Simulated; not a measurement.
# 1T-CaI2 monolayer in a perpendicular field

Wanted: the out-of-plane response of the 1T-CaI2 monolayer. A positive field points along +c.

Main program and level: unnamed code; plane-wave DFT, PBE-D3(BJ), built-in PAW.

Report form: the programs' logs are mostly left out.

## Step 1: Starting point

The cell holds 3 atoms: 2 I and 1 Ca. Cell: a = 4.550 Å, b = 4.550 Å, c = 37.424 Å, α = 90.0°, β = 90.0°, γ = 120.0°. Vacuum lies along c.

## Step 2: Relaxation

The starting cell is a guess, so the in-plane lattice and the atoms are relaxed first, with the slab cut off from its images along the normal.

Contents of input.yaml:

```yaml
crystal:
  lattice:
    - [4.55, 0.0, 0.0]
    - [-2.275, 3.9404155872, 0.0]
    - [0.0, 0.0, 37.4235946791]
  atoms:
    - { symbol: I, position: [0.6666666667, 0.3333333333, 0.4569309856] }
    - { symbol: Ca, position: [0.0, 0.0, 0.5] }
    - { symbol: I, position: [0.3333333333, 0.6666666667, 0.5430690144] }
  periodic: [true, true, false]
kpoints:
  mp_grid: { grid: [12, 12, 1] }
hamiltonian:
  xc: pbe
  dispersion: d3bj
scf:
  occupations: { method: fermi_dirac, width: 0.05 }
  convergence: { dr2_threshold: 1.0e-09 }
relax:
  f_tol: 0.004
  max_steps: 90
  cell: {}
output:
  write_potential: true
  write_density: true
  volumetric_format: npy
```

Started as:

```sh
dft run input.yaml --threads 2 --pin off --max-ram 3072MiB --backend cpu --events-out ev --progress --plain --runs-dir out
```

It took 55 s on 2 threads of Intel Xeon Platinum 8488C (Sapphire Rapids), shared host; peak memory 0.95 GiB.

Relaxation path:

| step | energy less that of the first step (eV) | largest force component (eV/Å) | volume (Å³) |
| --- | --- | --- | --- |
| 1 | 0.0000 | 0.4672 | 670.96 |
| 2 | -0.0572 | 0.1753 | 660.17 |
| 3 | -0.0681 | 0.0250 | 656.67 |
| 4 | -0.0713 | 0.0168 | 649.83 |
| 5 | -0.0733 | 0.0199 | 640.42 |
| 6 | -0.0734 | 0.0014 | 639.11 |
| 7* | -0.0730 | 0.0014 | 639.11 |

Relaxation steps marked * repeat the geometry before them on a plane-wave basis chosen anew for their cell, so energy and pressure can jump there.

The run keeps the 12 symmetry operations that it works with, so distortions that break them were not tested.

| cell as run | before | after | change |
| --- | --- | --- | --- |
| a (Å) | 4.550 | 4.441 | -2.4 % |
| b (Å) | 4.550 | 4.441 | -2.4 % |

The atoms that moved most (Å, along periodic axes as changes of fractional coordinates times the final cell, across vacuum about the mean position):

| atom | dx | dy | dz | length |
| --- | --- | --- | --- | --- |
| I1 | 0.000 | 0.000 | -0.177 | 0.177 |
| I3 | 0.000 | 0.000 | 0.177 | 0.177 |

The relaxed structure:

```cif
data_structure
_symmetry_space_group_name_H-M 'P 1'
_symmetry_Int_Tables_number 1
_cell_length_a 4.4407
_cell_length_b 4.4407
_cell_length_c 37.4236
_cell_angle_alpha 90.000
_cell_angle_beta 90.000
_cell_angle_gamma 120.000
_cell_volume 639.11
loop_
_atom_site_label
_atom_site_type_symbol
_atom_site_fract_x
_atom_site_fract_y
_atom_site_fract_z
_atom_site_occupancy
I1 I 0.66667 0.33333 0.45219 1
Ca2 Ca 0.00000 0.00000 0.50000 1
I3 I 0.33333 0.66667 0.54781 1
```

This step gave:

```
gap on the k-mesh : 3.786 eV
```

The lattice constant a goes from 4.550 to 4.441 Å.

## Step 3: Atoms held, field 0

A sawtooth potential applies the field, turning back in the middle of the vacuum. With the dipole correction the typed value is the field outside the slab. The induced dipole is small, so the SCF threshold is tight.

The cell differs from the one that the last finished run ended in (c 37.424 → 21.579 Å).

Contents of input.yaml:

```yaml
crystal:
  lattice:
    - [4.4406698316, 0.0, 0.0]
    - [-2.2203349158, 3.845732884, 0.0]
    - [0.0, 0.0, 21.5785117962]
  atoms:
    - { symbol: I, position: [0.6666666667, 0.3333333333, 0.4170815895] }
    - { symbol: Ca, position: [0.0, 0.0, 0.5] }
    - { symbol: I, position: [0.3333333333, 0.6666666667, 0.5829184105] }
kpoints:
  mp_grid: { grid: [12, 12, 1] }
  band_path:
    path: [[0, 0, 0], [0.5, 0, 0], [0.33333333, 0.33333333, 0], [0, 0, 0]]
    npoints: 16
hamiltonian:
  xc: pbe
  dispersion: d3bj
scf:
  occupations: { method: fermi_dirac, width: 0.02585 }
  convergence: { dr2_threshold: 1.0e-10 }
efield:
  axis: 3
  dipole_correction: true
  ramp_position: 0.97
  ramp_width: 0.06
  amplitude: 0
output:
  dos: { projected: true, e_range: [-6, 5] }
  write_potential: true
  write_density: true
  volumetric_format: npy
  elf: true
```

Wall time 21 s (2 threads); peak memory 0.67 GiB; 40 s of CPU time.

Numbers from this step:

```yaml
dipole_along_the_normal: -9.87e-8 e·Å
gap_along_the_path: 3.786 eV
smallest_direct_gap_along_the_path: 4.430 eV
ionisation_energy_upper_face: 6.637 eV
electron_affinity_upper_face: 2.852 eV
gap_the_smaller_of_path_and_mesh: 3.786 eV
```

Running mean over a fixed 2.7 Å (it still follows the layers) of the planar mean; the ramp of the sawtooth is left out. Electron's electrostatic potential energy less the Fermi level against z:

| z (Å) | electron's electrostatic potential energy less the Fermi level (eV) |
| --- | --- |
| 3 | 4.75 |
| 4 | 4.75 |
| 5 | 4.75 |
| 6 | 4.70 |
| 7 | 3.92 |
| 8 | 1.77 |
| 9 | -0.838 |
| 10 | -3.28 |
| 11 | -3.57 |
| 12 | -2.62 |
| 13 | 0.284 |
| 14 | 2.72 |
| 15 | 4.49 |
| 16 | 4.74 |
| 17 | 4.75 |
| 18 | 4.75 |

The density of states has structure finer than the step of the table below, so its rows give means over 0.2 eV, whole bins alone (the curve runs from -6 to 3.21 eV). Peaks (eV: height): -3.88: 9.12, -3.74: 9.67, -2.99: 10.1, -2.83: 13.8, -2.61: 16.3, -2.55: 16.2, 3.18: 9.27.

Table of density of states by energy, zero at the Fermi level of the run, which the smearing sets inside the gap; means over each step:

| energy (eV) | density of states (states/eV a cell) |
| --- | --- |
| -4.4 | 0 |
| -4.2 | 0.849 |
| -4.0 | 3.27 |
| -3.8 | 6.72 |
| -3.6 | 5.35 |
| -3.4 | 2.06 |
| -3.2 | 1.94 |
| -3.0 | 5.97 |
| -2.8 | 8.86 |
| -2.6 | 12.9 |
| -2.4 | 6.12 |
| -2.2 | 4.85 |
| -2.0 | 1.40 |
| -1.8 | 0.0394 |
| -1.6 | 0 |
| -1.4 | 0 |
| -1.2 | 0 |
| -1.0 | 0 |
| -0.8 | 0 |
| -0.6 | 0 |
| -0.4 | 0 |
| -0.2 | 0 |
| 0.0 | 0 |
| 0.2 | 0 |
| 0.4 | 0 |
| 0.6 | 0 |
| 0.8 | 0 |
| 1.0 | 0 |
| 1.2 | 0 |
| 1.4 | 0 |
| 1.6 | 0 |
| 1.8 | 0.0205 |
| 2.0 | 1.64 |
| 2.2 | 2.04 |
| 2.4 | 2.67 |
| 2.6 | 2.45 |
| 2.8 | 3.16 |
| 3.0 | 3.41 |

Projected DOS per atom over height of the atomic layer and energy from the Fermi level. Layers: I Ca I from below.

Ten even steps from '0' (0.00 states/eV) to '9' (4.20 states/eV), each cell a mean:
```
000
000
000
000
000
000
000
000
000
000
000
000
202
909
909
202
616
101
000
000
000
000
```
Columns: height of the atomic layer (Å) from 9 to 12.6; rows upwards: energy from the Fermi level (eV) from -5.96 to 3.13.

The electronic bands at the labelled points (eV, zero at the Fermi level of the run, which the smearing sets inside the gap):

| point | band 19 | band 20 | band 21 | band 22 | band 23 | band 24 | band 25 | band 26 |
| --- | --- | --- | --- | --- | --- | --- | --- | --- |
| Γ | -2.52 | -2.35 | -1.89 | -1.89 | 2.67 | 2.75 | 2.75 | 3.03 |
| halfway | -2.91 | -2.59 | -2.25 | -2.22 | 2.25 | 3.20 | 3.27 | 3.54 |
| M | -2.73 | -2.70 | -2.59 | -2.56 | 1.90 | 3.64 | 3.76 | 4.01 |
| halfway | -3.02 | -2.79 | -2.72 | -2.63 | 2.35 | 3.51 | 3.52 | 4.00 |
| K | -3.56 | -3.02 | -2.67 | -2.67 | 3.07 | 3.20 | 3.20 | 4.12 |
| halfway | -2.99 | -2.72 | -2.40 | -2.28 | 2.60 | 2.73 | 3.58 | 3.66 |
| Γ | -2.52 | -2.35 | -1.89 | -1.89 | 2.67 | 2.75 | 2.75 | 3.03 |

Valence density in the ca plane at fractional y = 0.000, with atoms of Ca within 0.2 Å of it. It is the smooth field of the valence electrons, not physical close to the nuclei.

Ten steps, logarithmic in the rise over the least value, from '0' (0.0 e/Å³) to '9' (6.2 e/Å³), each cell a mean:
```
00000000000000000000014899841000000000000000
00000000000000000001113577631110000000000000
00000000000000000011112344321111000000000000
00000000000000000122222111122222100000000000
00000000000000001123332111123332110000000000
00000000000000001233332111123333210000000000
00000000000000001223332111123332210000000000
00000000000000000122322111122322100000000000
00000000000000000112222222222221100000000000
00000000000000000011112456421111000000000000
00000000000000000000114788741100000000000000
00000000000000000000015899851000000000000000
```
Columns run along c (16.0 Å, from fractional 0.09 to 0.83 of the cell), rows up along a (4.4 Å). Atoms in or near the plane, at fractional coordinates: Ca at (0.50, 0.00).

Electrostatic potential energy in the ca plane at fractional y = 0.000, with atoms of Ca within 0.2 Å of it. With pseudopotentials it is smooth inside the atoms' cores, unlike the true potential.

Values in eV, 7 rows by 16 columns, each cell a mean:
```
  3   3   3   3   3   3   3  -1 -19 -22  -3   2   3   3   3   3
  3   3   3   3   3   3   3   0  -7  -9   0   2   3   3   3   3
  3   3   3   3   3   3   1  -1   0   0  -1   1   3   3   3   3
  3   3   3   3   3   3   1  -2   1   1  -2   0   3   3   3   3
  3   3   3   3   3   3   2   0  -1  -2   0   1   3   3   3   3
  3   3   3   3   3   3   3   0 -11 -14  -1   2   3   3   3   3
  3   3   3   3   3   3   3  -1 -20 -23  -4   2   3   3   3   3
```
Columns run along c (16.0 Å, from fractional 0.09 to 0.83 of the cell; values clipped at the 3rd and 97th percentile), rows up along a (4.4 Å). Atoms in or near the plane, at fractional coordinates: Ca at (0.50, 0.00).

ELF in the ca plane at fractional y = 0.000, with atoms of Ca within 0.2 Å of it. It is the smooth field of the valence electrons, not physical close to the nuclei.

Values, 7 rows by 16 columns, each cell a mean:
```
0.00 0.00 0.00 0.00 0.00 0.01 0.04 0.05 0.65 0.77 0.08 0.05 0.01 0.00 0.00 0.00
0.00 0.00 0.00 0.00 0.00 0.06 0.31 0.41 0.20 0.24 0.35 0.37 0.10 0.01 0.00 0.00
0.00 0.00 0.00 0.00 0.02 0.23 0.64 0.74 0.33 0.21 0.72 0.69 0.32 0.03 0.00 0.00
0.00 0.00 0.00 0.00 0.03 0.31 0.71 0.75 0.43 0.30 0.74 0.73 0.40 0.05 0.00 0.00
0.00 0.00 0.00 0.00 0.01 0.18 0.58 0.69 0.24 0.15 0.65 0.63 0.26 0.02 0.00 0.00
0.00 0.00 0.00 0.00 0.00 0.03 0.19 0.25 0.33 0.43 0.21 0.23 0.05 0.00 0.00 0.00
0.00 0.00 0.00 0.00 0.00 0.00 0.02 0.03 0.71 0.80 0.09 0.02 0.00 0.00 0.00 0.00
```
Columns run along c (16.0 Å, from fractional 0.09 to 0.83 of the cell), rows up along a (4.4 Å). Atoms in or near the plane, at fractional coordinates: Ca at (0.50, 0.00).

The gap is 3.79 eV, with the valence edge 6.64 eV and the conduction edge 2.85 eV under the upper vacuum level. Spin-orbit coupling, left out in this run, matters for the bands of elements this heavy.

## Step 4: Single point, field 0.1 V/Å

Changes to input.yaml since step 3:

```diff
@@ -25,5 +25,4 @@
   ramp_width: 0.06
-  amplitude: 0
+  amplitude: 0.1
 output:
-  dos: { projected: true, e_range: [-6, 5] }
   write_potential: true
@@ -31,2 +30 @@
   volumetric_format: npy
-  elf: true
```

Wall time 16 s (2 threads); peak memory 0.61 GiB; 32 s of CPU time.

The dipole is 0.0488 e·Å, and the gap 3.784 eV.

## Step 5: Single point, field -0.1 V/Å

Changes to input.yaml since step 4:

```diff
@@ -25,3 +25,3 @@
   ramp_width: 0.06
-  amplitude: 0.1
+  amplitude: -0.1
 output:
```

Run time: 14 s. Hardware: 2 threads; peak memory 0.61 GiB.

The dipole is -0.0488 e·Å, and the gap 3.784 eV.

## Step 6: Response, atoms held

This step: plane-wave DFT, PBE-D3(BJ), built-in PAW; response to a field along the normal, atoms held.

The dipoles give the slope, and the difference of two potentials shows where the field is screened.

This step gave:

```
equivalent conductor thickness p/(ε₀AE) : 5.174 Å
distance between the outer atoms        : 3.579 Å
```

Table of dipole of the cell by applied field:

| applied field (V/Å) | dipole of the cell (e·Å) |
| --- | --- |
| -0.1000 | -0.0488 |
| 0.0000 | -9.9e-8 |
| 0.1000 | 0.0488 |

Local field over the applied field, running mean. From the potentials at -0.1 and 0.1 V/Å; running mean over 2.5 Å. Table of local field over applied field by z:

| z (Å) | local field over applied field |
| --- | --- |
| 4.5 | 0.999 |
| 5.0 | 0.996 |
| 5.5 | 0.987 |
| 6.0 | 0.963 |
| 6.5 | 0.905 |
| 7.0 | 0.791 |
| 7.5 | 0.637 |
| 8.0 | 0.467 |
| 8.5 | 0.313 |
| 9.0 | 0.211 |
| 9.5 | 0.185 |
| 10.0 | 0.205 |
| 10.5 | 0.226 |
| 11.0 | 0.228 |
| 11.5 | 0.209 |
| 12.0 | 0.187 |
| 12.5 | 0.202 |
| 13.0 | 0.293 |
| 13.5 | 0.441 |
| 14.0 | 0.611 |
| 14.5 | 0.769 |
| 15.0 | 0.890 |
| 15.5 | 0.957 |
| 16.0 | 0.985 |
| 16.5 | 0.995 |
| 17.0 | 0.998 |
| 17.5 | 1.000 |

Electrons, planar mean, per unit field. Table of induced electron density by z:

| z (Å) | induced electron density (e/Å³ per V/Å) |
| --- | --- |
| 4.03 | 1.4e-6 |
| 4.46 | 4.3e-6 |
| 4.75 | 8.7e-6 |
| 5.18 | 2.5e-5 |
| 5.47 | 5.0e-5 |
| 5.90 | 1.3e-4 |
| 6.19 | 2.5e-4 |
| 6.62 | 6.1e-4 |
| 6.91 | 0.00106 |
| 7.34 | 0.00215 |
| 7.62 | 0.00299 |
| 8.06 | 0.00319 |
| 8.34 | 0.00202 |
| 8.78 | 0.00125 |
| 9.21 | -1.1e-4 |
| 9.49 | -3.4e-4 |
| 9.93 | -0.00145 |
| 10.21 | -0.00148 |
| 10.65 | -3.8e-4 |
| 10.93 | 3.8e-4 |
| 11.36 | 0.00148 |
| 11.65 | 0.00145 |
| 12.08 | 3.4e-4 |
| 12.37 | 1.1e-4 |
| 12.80 | -0.00125 |
| 13.23 | -0.00202 |
| 13.52 | -0.00319 |
| 13.95 | -0.00299 |
| 14.24 | -0.00215 |
| 14.67 | -0.00106 |
| 14.96 | -6.1e-4 |
| 15.39 | -2.5e-4 |
| 15.68 | -1.3e-4 |
| 16.11 | -5.0e-5 |
| 16.40 | -2.5e-5 |
| 16.83 | -8.7e-6 |
| 17.12 | -4.3e-6 |
| 17.55 | -1.4e-6 |

The smaller of the gaps on the path and on the k-mesh, counted as 0 under 0.03 eV; in a wide-gap layer a fall can come from a state in the tilted vacuum. The gap stays at 3.78 eV for applied field from -0.1 to 0.1 V/Å.

By hand: between -0.1 and 0.1 V/Å the dipole changes by 0.09767 e·Å, a slope of 0.4883 e·Å²/V. A perfect conductor of thickness t has p = ε₀AEt, so t = 180.95 × 0.4883 / 17.078 = 5.17 Å (e/ε₀ = 180.95 V·Å, A in Å²).

The induced dipole is that of a conductor 5.17 Å thick.

## Step 7: Outcome

```yaml
gap_without_field: 3.79 eV
ionisation_energy_upper_face: 6.64 eV
electron_affinity_upper_face: 2.85 eV
equivalent_conductor_thickness_atoms_held: 5.17 Å
```

What this shows: The induced dipole equals that of a perfect conductor 5.17 Å thick, while the outer atoms lie 3.58 Å apart; an out-of-plane ε follows only once a thickness t is chosen, by 1 − 1/ε = 5.17 Å / t. The gap stays within 0.01 eV of 3.79 eV over the fields run, up to 0.1 V/Å in size. Semilocal functionals give gaps that are too small, and excitons are not included. Spin-orbit coupling is left out, which matters for the bands of elements this heavy.

[Logs are printed without paths, hosts, clocks, repeated set-up lines and the standing remarks that a program may print on its own settings, such as how far it seeks lower states.]

[Hosts, paths, dates, database ids (printed as entryN), source tags and the programs' standing remarks are cut or masked in the printed files.]

[Maps of the electrostatic potential energy from the program leave out the sawtooth potential of an applied field or a dipole correction, so their vacuum need not be flat; planar profiles and work functions include it.]

[The density of states shown here was stored with 400 of the rows of the run's finer table, so its peaks can read low, often by over a quarter, or be missed, and its means over a window can be off by a tenth or more.]
